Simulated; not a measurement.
Records of electronic-structure calculations.

## PtC (model cell, started as NiAs type): from the cell to its phonons

Symmetry: P6_3/mmc, No. 194, hexagonal system. The conventional cell has a = 3.115 Å, b = 3.115 Å, c = 5.187 Å, α = 90.00°, β = 90.00°, γ = 120.00°. Nearest to Pt lie 6 C at 2.22 Å. Nearest to C lie 6 Pt at 2.22 Å. Farther neighbours are not listed.

```yaml
method: DFT PBEsol, scalar-relativistic, plane waves, PAW
program: unnamed code
settings_of_one_run: cutoff 420 eV, 15×15×8 k-mesh, 3×3×2 q-mesh, Methfessel-Paxton occupations, smearing width 0.15 eV
cost: 4 runs, 16 min in all on 4 threads of Intel Xeon 6975P-C (Granite Rapids), shared host (the runs of this entry)
notes: The structure was built from a prototype and need not be the compound’s stable phase. The program’s warnings: phonon interpolation lacks quadrupole term and vibrations at or below zero. With no gap, or one that is small against the smearing, the frequencies hang on the k mesh and the smearing, most of all near Kohn anomalies. Spin-orbit coupling is left out, which can matter for the heavy elements here. The starting cell was built on a prototype and not taken from a measurement, so the phase need not exist. These are harmonic frequencies at zero temperature: anharmonic shifts, linewidths and thermal expansion are left out.
space_group_after_relaxation_within_0p01_a: P6_3/mmc
volume_per_atom: 10.9 Å³
electronic_character: no gap on this mesh
highest_optical_mode_at_the_zone_centre_no_lo_to_term: 505 cm⁻¹
lowest_optical_zone_centre_mode: -342 cm⁻¹
lowest_mode_on_the_q_mesh_acoustic_modes_at_gamma_apart: -342 cm⁻¹
highest_frequency_on_the_path_or_at_a_solved_wavevector: 569 cm⁻¹
imaginary_modes_on_the_3x3x2_q_mesh: yes
```

Modes are clearly imaginary (beyond 10i cm⁻¹) at 4 of the 6 irreducible wavevectors, most at Γ (341.6i cm⁻¹), so this structure is not a minimum of the energy. The optical modes at Γ span -342 to 505 cm⁻¹ (negative means imaginary).

[Logs are printed without paths, hosts, clocks, repeated set-up lines and the standing remarks that a program may print on its own settings, such as how far it seeks lower states.]

[Hosts, paths, dates, database ids (printed as entryN), source tags and the programs' standing remarks are cut or masked in the printed files.]
